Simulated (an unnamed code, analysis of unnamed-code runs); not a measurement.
# MgAl2C2(001): segregation of V_Al, part 2 of 3

Question: does neutral V_Al prefer the (001) surface of MgAl2C2 or the inside, and by how much? The same defect is put at one site in each of several layers from the top towards the middle of one slab. Model: a cell of 90 host atoms with 1 Al taken out.

unnamed code; plane-wave PAW DFT, PBEsol; a slab with vacuum, neutral defects.

So far. Step 2 (The clean slab): On a dense mesh the slab's energy differs by 84 meV an atom, so the supercells take one more k-point along each vector. Step 3 (Does the supercell reconstruct?): Atoms end at most 0.02 Å from the small cell's positions, so the small cell's structure is at least a local minimum.

## 4. The defect, layer by layer

Level of this step: plane-wave PAW DFT, PBEsol, periodic cell with vacuum; relaxation of a neutral defect in a slab (unnamed code).

Each layer's defect is relaxed from random displacements. Layer 1 is shown in full.

Contents of layer1_M1.relax/input.yaml:

```yaml
crystal:
  lattice:
    - [10.171938, 0.0, 0.0]
    - [-5.085969, 8.809158, 0.0]
    - [0.0, 0.0, 23.0]
  atoms:
    - { symbol: Mg, position: [-0.00011688, 0.00052422, 0.37448036] }
    - { symbol: Mg, position: [-0.00012465, 0.00052235, 0.62537013] }
    - { symbol: Al, position: [0.11099339, 0.22274442, 0.46222229] }
    - { symbol: Al, position: [0.22210799, 0.11163711, 0.28775353] }
    - { symbol: Al, position: [0.11098653, 0.22274452, 0.71209879] }
    - { symbol: Al, position: [0.22210362, 0.11163464, 0.53762811] }
    - { symbol: C, position: [0.22210556, 0.11163503, 0.44227522] }
    - { symbol: C, position: [0.11099692, 0.22274821, 0.30569841] }
    - { symbol: C, position: [0.22209631, 0.11163105, 0.69415331] }
    - { symbol: C, position: [0.11099307, 0.22274548, 0.55757731] }
    - { symbol: Mg, position: [-0.00011266, 0.33386002, 0.374482] }
    - { symbol: Mg, position: [-0.00012554, 0.33385617, 0.62536928] }
    - { symbol: Al, position: [0.11099287, 0.55607921, 0.46222335] }
    - { symbol: Al, position: [0.22210895, 0.44497097, 0.28775361] }
    - { symbol: Al, position: [0.11098497, 0.55607563, 0.7120988] }
    - { symbol: Al, position: [0.22210276, 0.44496732, 0.53762827] }
    - { symbol: C, position: [0.22210306, 0.44496695, 0.44227449] }
    - { symbol: C, position: [0.1109971, 0.55608194, 0.30570138] }
    - { symbol: C, position: [0.22209741, 0.44496618, 0.69415191] }
    - { symbol: C, position: [0.11099087, 0.5560779, 0.55757639] }
    - { symbol: Mg, position: [-0.00011135, 0.66719375, 0.3744814] }
    - { symbol: Mg, position: [-0.00012922, 0.66718642, 0.62536969] }
    - { symbol: Al, position: [0.11099543, 0.88941436, 0.46222264] }
    - { symbol: Al, position: [0.22210851, 0.77830408, 0.2877537] }
    - { symbol: Al, position: [0.11098423, 0.88940868, 0.71209922] }
    - { symbol: Al, position: [0.22210254, 0.77830071, 0.53762827] }
    - { symbol: C, position: [0.22210339, 0.77830111, 0.44227558] }
    - { symbol: C, position: [0.11099716, 0.88941473, 0.30570019] }
    - { symbol: C, position: [0.22209662, 0.77829896, 0.69415422] }
    - { symbol: C, position: [0.11099299, 0.88941307, 0.55757676] }
    - { symbol: Mg, position: [0.33322093, 0.00052896, 0.37448026] }
    - { symbol: Mg, position: [0.33320812, 0.00052013, 0.62536926] }
    - { symbol: Al, position: [0.44432587, 0.22274541, 0.46222253] }
    - { symbol: Al, position: [0.55544183, 0.11163887, 0.28775348] }
    - { symbol: Al, position: [0.44431887, 0.22274283, 0.71209882] }
    - { symbol: Al, position: [0.55543671, 0.11163407, 0.53762779] }
    - { symbol: C, position: [0.55543842, 0.11163477, 0.44227585] }
    - { symbol: C, position: [0.44432993, 0.22274766, 0.30570166] }
    - { symbol: C, position: [0.55543122, 0.11163292, 0.69415175] }
    - { symbol: C, position: [0.44432637, 0.22274624, 0.55757757] }
    - { symbol: Mg, position: [0.33322055, 0.33385815, 0.37448132] }
    - { symbol: Mg, position: [0.33321126, 0.33385701, 0.62536866] }
    - { symbol: Al, position: [0.44432552, 0.55607819, 0.46222283] }
    - { symbol: Al, position: [0.55544186, 0.44496856, 0.28775391] }
    - { symbol: Al, position: [0.55543797, 0.44496876, 0.53762725] }
    - { symbol: C, position: [0.55543801, 0.44496796, 0.44227476] }
    - { symbol: C, position: [0.4443324, 0.55608204, 0.30570091] }
    - { symbol: C, position: [0.55543033, 0.44496504, 0.6941539] }
    - { symbol: C, position: [0.44432486, 0.55607825, 0.55757645] }
    - { symbol: Mg, position: [0.33321777, 0.66719192, 0.37448115] }
    - { symbol: Mg, position: [0.33320971, 0.66718808, 0.62536979] }
    - { symbol: Al, position: [0.44432442, 0.88941205, 0.46222235] }
    - { symbol: Al, position: [0.55544252, 0.77830492, 0.28775434] }
    - { symbol: Al, position: [0.44432008, 0.88941073, 0.71209855] }
    - { symbol: Al, position: [0.55543579, 0.7783008, 0.53762709] }
    - { symbol: C, position: [0.55543626, 0.77830114, 0.44227543] }
    - { symbol: C, position: [0.44433123, 0.88941579, 0.30570093] }
    - { symbol: C, position: [0.55543035, 0.77829898, 0.69415308] }
    - { symbol: C, position: [0.4443249, 0.88941151, 0.55757788] }
    - { symbol: Mg, position: [0.66655215, 0.00053004, 0.37448082] }
    - { symbol: Mg, position: [0.66653981, 0.00051622, 0.6253689] }
    - { symbol: Al, position: [0.77766162, 0.22274581, 0.4622234] }
    - { symbol: Al, position: [0.88877478, 0.11163839, 0.28775376] }
    - { symbol: Al, position: [0.77765236, 0.22274258, 0.71209842] }
    - { symbol: Al, position: [0.8887701, 0.11163358, 0.53762787] }
    - { symbol: C, position: [0.88877133, 0.11163441, 0.44227517] }
    - { symbol: C, position: [0.77766287, 0.22274881, 0.30570019] }
    - { symbol: C, position: [0.88876403, 0.11163167, 0.69415423] }
    - { symbol: C, position: [0.77765907, 0.22274538, 0.55757641] }
    - { symbol: Mg, position: [0.66655532, 0.33385917, 0.37448235] }
    - { symbol: Mg, position: [0.66653801, 0.3338524, 0.62537058] }
    - { symbol: Al, position: [0.77766018, 0.55608153, 0.46222184] }
    - { symbol: Al, position: [0.88877545, 0.44497106, 0.2877539] }
    - { symbol: Al, position: [0.77765172, 0.55607562, 0.71209899] }
    - { symbol: Al, position: [0.8887674, 0.44496838, 0.53762758] }
    - { symbol: C, position: [0.88877045, 0.44496888, 0.44227508] }
    - { symbol: C, position: [0.77766384, 0.55608195, 0.30569939] }
    - { symbol: C, position: [0.88876351, 0.4449648, 0.6941528] }
    - { symbol: C, position: [0.77765979, 0.55608194, 0.55757635] }
    - { symbol: Mg, position: [0.66655007, 0.66719163, 0.3744792] }
    - { symbol: Mg, position: [0.66654317, 0.667189, 0.62536794] }
    - { symbol: Al, position: [0.77765867, 0.88941294, 0.46222143] }
    - { symbol: Al, position: [0.88877589, 0.77830394, 0.28775369] }
    - { symbol: Al, position: [0.77765171, 0.8894085, 0.7120993] }
    - { symbol: Al, position: [0.88877097, 0.77830376, 0.53762697] }
    - { symbol: C, position: [0.88877241, 0.77830395, 0.44227573] }
    - { symbol: C, position: [0.77766463, 0.88941515, 0.30570152] }
    - { symbol: C, position: [0.88876337, 0.77829792, 0.69415265] }
    - { symbol: C, position: [0.77765787, 0.88941184, 0.55757748] }
basis:
  ecutwfc: 420
  xc_grid: 2
hamiltonian:
  xc: pbesol
kpoints:
  mp_grid: { grid: [2, 2, 1] }
magnetization:
  spin_polarized: true
  initial_magnetization: 1
  spin_locking: { lock_magnetization: hard }
scf:
  occupations: { method: fermi_dirac, width: 0.01 }
  max_iter: 80
output:
  forces: true
relax:
  f_tol: 0.03
  max_steps: 90
  random_displacement: { amplitude: 0.05, seed: 9400 }
```

On the command line:

```sh
$ dft run input.yaml --threads 4 --pin off --max-ram 18841MiB --backend cpu --events-out ev --progress --plain --runs-dir out
```

Numbers of over 12 decimals in the logs are rounded to 6 here.

The log of the run:

```text
[...]
Crystal: 89 atoms, lattice volume = 2060.943 Å³
Basis set: ecut = 420 eV, 40121 PW (Γ), exchange–correlation on 144×144×320 points (8 copies of the dense FFT grid, shifted against one another)
Bands: 304, of which v1, the nominal top of the filled ones, is band 215 counted from 1 (214 counted from 0)
Symmetry: 1 space group operations
k-points: 4
[...]
Starting moments: Σ|m| = 1 μB on 89 of 89 sites
[...]
SCF iter   1: F=—  HF=-61726.462000 eV  |F-HF|=—  |Δ(HF+E_count)|=         —  Δρ=4.49e-2 (↑4.49e-2 ↓4.48e-2)  dr2=2.98e2  dr2_m=1.16e-1  M=1.000 μB ∫|m|=1.029 μB  β_m=0.30  ethr=3.10e-3  ⟨swp⟩=7.0  Hψ=11326  notcnv=0  defer=421
[...]
spin=Collinear: Resta preconditioning applied to the charge; magnetization (m = ρ↑ − ρ↓) channel mixes plain (no charge-response kernel on spin).
SCF iter   2: F=—  HF=-61658.682205 eV  |F-HF|=—  |Δ(HF+E_count)|=    6.78e1  Δρ=1.96e-2 (↑1.96e-2 ↓1.96e-2)  dr2=6.11e1  dr2_m=4.82e-2  M=1.000 μB ∫|m|=1.017 μB  β_m=0.41  ethr=3.10e-3  ⟨swp⟩=3.0  Hψ=4076  notcnv=0  defer=647
[...]
SCF iter  30: F=-61640.413249 eV  HF=-61640.413249 eV  |F-HF|=3.97e-8  |Δ(HF+E_count)|=   2.09e-7  Δρ=1.36e-6 (↑1.04e-6 ↓1.36e-6)  dr2=7.34e-8  dr2_m=2.08e-8  M=1.000 μB ∫|m|=1.216 μB  ethr=9.95e-12  ⟨swp⟩=2.0  Hψ=3452  notcnv=0
at 4 of the mixer's solves, the last at iteration 20, it left a direction of its history that read negative out of its fit and stepped the other way along it
SCF 1 converged in 30 iterations: F = -61640.413249 eV  dr2 = 7.34e-8
[...]
relax step   1: F+E_penalty+E_count = -61640.41324890 eV  Δ(F+E_penalty+E_count) = +0.000e0 eV  max|allowed force component| = 1.541e0 eV/Å  Δτ_max = 0.0000 Å  (30 SCF iters, dr2 threshold 2.25e-5 eV, accepted)
[...]
relax step   2: F+E_penalty+E_count = -61642.19136201 eV  Δ(F+E_penalty+E_count) = -1.778e0 eV  max|allowed force component| = 7.304e-1 eV/Å  Δτ_max = 0.1960 Å  (13 SCF iters, dr2 threshold 1.00e-4 eV, accepted)
[...]
relax step   4: F+E_penalty+E_count = -61642.83503747 eV  Δ(F+E_penalty+E_count) = -3.187e-2 eV  max|allowed force component| = 1.310e-1 eV/Å  Δτ_max = 0.0510 Å  (29 SCF iters, dr2 threshold 1.74e-6 eV, accepted)
[...]
relax step   6: F+E_penalty+E_count = -61642.84349288 eV  Δ(F+E_penalty+E_count) = -1.330e-3 eV  max|allowed force component| = 3.082e-2 eV/Å  Δτ_max = 0.0052 Å  (19 SCF iters, accepted)
[...]
relax step   8: F+E_penalty+E_count = -61642.84291321 eV  Δ(F+E_penalty+E_count) = +7.731e-4 eV  max|allowed force component| = 4.279e-2 eV/Å  Δτ_max = 0.0178 Å  (16 SCF iters, rejected (line search))
[...]
relax step  10: F+E_penalty+E_count = -61642.84437220 eV  Δ(F+E_penalty+E_count) = -4.372e-4 eV  max|allowed force component| = 3.880e-3 eV/Å  Δτ_max = 0.0038 Å  (11 SCF iters, dr2 threshold 1.67e-6 eV, accepted)
[...]
relax step  12: F+E_penalty+E_count = -61642.84438824 eV  Δ(F+E_penalty+E_count) = -1.602e-5 eV  max|allowed force component| = 2.592e-3 eV/Å  Δτ_max = 0.0014 Å  (11 SCF iters, accepted)
SCF converged after 11 iterations
Stability checked in part: among states of this total moment the steps that led to this state did not find it unstable. No probe was made; neither looks for a lower state of another moment (fixed_total_moment; see scf.lower_state_search)
Magnetization: 1.0000 μB (215.0000 up, 214.0000 down)
Absolute magnetization: 1.3117 μB (∫|ρ↑−ρ↓|, with the PAW one-centre terms)
[...]
Per-site moments (μB) at R_I (Å): [(-0.000261088, 1.023405), (0.000141475, 1.026729), (0.000411807, 0.829972), [... 86 left out ...]
Free energy (F): -61642.844388 eV
[...]
Internal energy: -61642.841771 eV  (E = F + TS)
E sigma→0 (E₀):  -61642.843080 eV
Entropy (-TS):   -0.002617 eV (-0.029 meV/atom)
Fermi energy:    2.167957 (↑ 2.330750, ↓ 2.005165) eV
[...]
--- Forces (eV/Å), atoms counted from 1 ---
  atom   1  Mg    -0.00014140     0.00012295    -0.00027384
  atom   2  Mg    -0.00007510    -0.00034032    -0.00093984
  [... 2 atoms left out ...]
  atom   5  Al     0.00020017    -0.00071373    -0.00074286
  [... 13 atoms left out ...]
  atom  19  C      0.00175534    -0.00078592    -0.00003434
  [... 15 atoms left out ...]
  atom  35  Al     0.00034634    -0.00111208    -0.00024903
  [... 6 atoms left out ...]
  atom  42  Mg     0.00019116    -0.00127563     0.00035731
  [... 5 atoms left out ...]
  atom  48  C     -0.00076848    -0.00073402    -0.00013574
  [... 2 atoms left out ...]
  atom  51  Mg    -0.00115739     0.00100448     0.00100652
  [... 6 atoms left out ...]
  atom  58  C     -0.00071615     0.00259192    -0.00058664
  [... 15 atoms left out ...]
  atom  74  Al     0.00100479     0.00103748     0.00061930
  [... 6 atoms left out ...]
  atom  81  Mg     0.00012965     0.00022980     0.00133516
  [... 2 atoms left out ...]
  atom  84  Al     0.00003300    -0.00036079    -0.00004003
  [... 5 atoms left out ...]
  max |Σ_I F_I| component: 3.00e-5 eV/Å
--- Relaxed structure (12 steps of the walk, 11 accepted, 0 SCFs on fresh bases) ---
  F+E_penalty+E_count = -61642.84438824 eV   max|allowed force component| = 2.592e-3 eV/Å
  atoms:
    - { symbol: Mg, position: [0.000688, 0.000437, 0.375349] }
    - { symbol: Mg, position: [-0.000280, 0.001648, 0.624532] }
    [... 2 atoms left out ...]
    - { symbol: Al, position: [0.110731, 0.221657, 0.712899] }
    [... 13 atoms left out ...]
    - { symbol: C, position: [0.201228, 0.434806, 0.688671] }
    [... 15 atoms left out ...]
    - { symbol: Al, position: [0.445602, 0.222492, 0.712648] }
[...]
- { symbol: Mg, position: [0.344725, 0.355956, 0.634075] }
[...]
- { symbol: C, position: [0.566401, 0.434900, 0.687864] }
[...]
- { symbol: Mg, position: [0.343008, 0.657523, 0.633562] }
    [... 6 atoms left out ...]
    - { symbol: C, position: [0.566259, 0.799574, 0.689118] }
    [... 15 atoms left out ...]
    - { symbol: Al, position: [0.778671, 0.555954, 0.712740] }
    [... 6 atoms left out ...]
    - { symbol: Mg, position: [0.645035, 0.656124, 0.634111] }
    [... 2 atoms left out ...]
    - { symbol: Al, position: [0.780292, 0.890619, 0.713094] }
    [... 5 atoms left out ...]
```

Run time: 36 min. Hardware: 4 threads of Arm Neoverse V2, shared host; peak memory 12 GiB.

The steps of the relaxation:

```
step  energy less that of the first step (eV)  largest force component (eV/Å)
   1                                   0.0000                          1.5411
   2                                  -1.7781                          0.7304
   3                                  -2.3899                          0.1670
   4                                  -2.4218                          0.1310
   5                                  -2.4289                          0.0346
   6                                  -2.4302                          0.0308
   7                                  -2.4304                          0.0302
   8                                  -2.4297                          0.0428
   9                                  -2.4307                          0.0417
  10                                  -2.4311                          0.0039
  11                                  -2.4311                          0.0039
  12                                  -2.4311                          0.0026
```

Relaxation step 8 was tried and not accepted.

The atoms that moved most (Å, from the sites as typed, ahead of the random displacement, the mean shift of all atoms taken out):

| atom | dx | dy | dz | length |
| --- | --- | --- | --- | --- |
| Mg81 | -0.164 | -0.101 | 0.200 | 0.277 |
| Mg42 | 0.003 | 0.191 | 0.199 | 0.276 |
| Mg51 | 0.147 | -0.088 | 0.187 | 0.254 |
| C48 | 0.161 | -0.092 | -0.146 | 0.236 |
| C19 | -0.162 | -0.093 | -0.128 | 0.226 |
| C58 | 0.000 | 0.184 | -0.117 | 0.218 |
| Mg61 | -0.001 | 0.025 | -0.049 | 0.055 |
| Mg12 | -0.018 | -0.008 | -0.045 | 0.049 |

Neighbours of the ideal centre at the end:

```csv
atom,distance (Å)
C19,2.208
C58,2.209
C48,2.214
Mg42,2.516
Mg81,2.519
Mg51,2.540
Al5,3.398
Al35,3.400
Al15,3.400
Al74,3.402
Al54,3.408
Al84,3.410
```

All relaxations:

```csv
layer,depth (Å),moment (μB),outcome,structures computed,largest displacement from the input (Å),time
1,0.00,1,converged,12,0.28,36 min
2,4.01,1,converged,6,0.27,16 min
```

The relaxation ends 27 meV an atom lower than the displaced start, with a largest force component of 0.0026 eV/Å.

(Continued in part 3 of 3.)

[Logs are printed without paths, hosts, clocks, repeated set-up lines and the standing remarks that a program may print on its own settings, such as how far it seeks lower states.]

[Hosts, paths, dates, database ids (printed as entryN), source tags and the programs' standing remarks are cut or masked in the printed files.]

[Maps of the electrostatic potential energy from the unnamed code leave out the sawtooth potential of an applied field or a dipole correction, so their vacuum need not be flat.]
